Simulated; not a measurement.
Records of electronic-structure calculations.

## PtC (model cell, started as layered BN type): phonons and vibrational spectra

Symmetry: P6_3/mmc, No. 194, hexagonal system. The conventional cell has a = 3.350 Å, b = 3.350 Å, c = 8.825 Å, α = 90.00°, β = 90.00°, γ = 120.00°. Nearest to Pt lie 3 C at 1.93 Å. Nearest to C lie 3 Pt at 1.93 Å. Farther neighbours are not listed.

```yaml
method: DFT PBE, scalar-relativistic, plane waves, PAW
program: unnamed code
settings_of_one_run: cutoff 420 eV, 15×15×6 k-mesh, 3×3×1 q-mesh, Methfessel-Paxton occupations, smearing width 0.2 eV
cost: 6 runs, 11 min in all on 4 threads of Intel Xeon Platinum 8259CL at 2.50GHz (Skylake/Cascade Lake), shared host (the runs of this entry)
notes: The structure was built from a prototype and need not be the compound’s stable phase. The program’s warnings: vibrations at or below zero. The q mesh is too sparse to interpolate, so only the solved wavevectors are given. With no gap, or one that is small against the smearing, the frequencies hang on the k mesh and the smearing, most of all near Kohn anomalies. Spin-orbit coupling is left out, which can matter for the heavy elements here. The starting cell was built on a prototype and not taken from a measurement, so the phase need not exist. An optical mode within 15 cm⁻¹ of zero is at the mercy of small errors in the force constants, and even its sign is uncertain. These are harmonic frequencies at zero temperature: anharmonic shifts, linewidths and thermal expansion are left out.
space_group_after_relaxation_within_0p01_a: P6_3/mmc
volume_per_atom: 21.4 Å³
electronic_character: no gap on this mesh
highest_optical_mode_at_the_zone_centre_no_lo_to_term: 731 cm⁻¹
lowest_optical_zone_centre_mode: -3.8 cm⁻¹
lowest_mode_on_the_q_mesh_acoustic_modes_at_gamma_apart: -132 cm⁻¹
imaginary_modes_on_the_3x3x1_q_mesh: yes
```

Modes are clearly imaginary (beyond 10i cm⁻¹) at 2 of the 3 irreducible wavevectors, most at q = (0.333, 0.333, 0) (131.9i cm⁻¹), so this structure is not a minimum of the energy. The optical modes at Γ span -4 to 731 cm⁻¹ (negative means imaginary).

[Logs are printed without paths, hosts, clocks, repeated set-up lines and the standing remarks that a program may print on its own settings, such as how far it seeks lower states.]

[Hosts, paths, dates, database ids (printed as entryN), source tags and the programs' standing remarks are cut or masked in the printed files.]
